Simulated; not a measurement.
Computed results, one entry a study.

## TlHS, from a guessed structure to a relaxed one

Symmetry: Cmcm, No. 63, orthorhombic system. The conventional cell has a = 4.602 Å, b = 6.330 Å, c = 8.530 Å, α = 90.00°, β = 90.00°, γ = 90.00°. Nearest to Tl lie 4 H at 3.20 Å and 6 S at 3.22 to 3.23 Å. S has 3 H at 1.37 to 2.92 Å and 6 Tl at 3.22 to 3.23 Å nearest. H has 1 S at 1.37 Å nearest. Farther neighbours and most contacts between anions are not listed.

```xyz
6
Lattice="8.5295 0.0000 0.0000 0.0000 3.1652 2.3009 0.0000 -3.1652 2.3009" Properties=species:S:1:pos:R:3 pbc="T T T"
Tl    0.0000    0.0000    2.7321
Tl    4.2648    0.0000    2.7321
S     2.1324   -2.4106    2.7319
S     6.3971    2.4106    2.7319
H     6.3971    3.7772    2.7321
H     2.1324   -3.7772    2.7321
```

```
method               : DFT, PBEsol, plane-wave PAW, files of the set soft_1, scalar-relativistic, no spin, cell and ions relaxed at zero pressure; PAW set soft_1 (and 1 further level or step)
program              : unnamed code
settings of one run  : cutoff 420 eV, 4×6×6 k-mesh, Fermi-Dirac occupations, smearing width 0.05 eV, PAW set soft 1
cost                 : 2 runs, 58 s in all on 4 threads of AMD EPYC 7B13 (Zen 3), shared host (the runs of this entry)
notes                : Spin-orbit coupling is left out, which can matter for elements this heavy.
space group, relaxed : Cmcm
conventional cell    : a = 4.602, b = 6.330, c = 8.530 Å; α = 90.0°, β = 90.0°, γ = 90.0°
volume per atom      : 20.71 Å³ (guess 24.04)
```

TlHS relaxes to Cmcm with a = 4.602, b = 6.330 and c = 8.530 Å. The guessed volume was 16 % too large.

[Logs are printed without paths, hosts, clocks, repeated set-up lines and the standing remarks that a program may print on its own settings, such as how far it seeks lower states.]

[Hosts, paths, dates, database ids (printed as entryN), source tags and the programs' standing remarks are cut or masked in the printed files.]
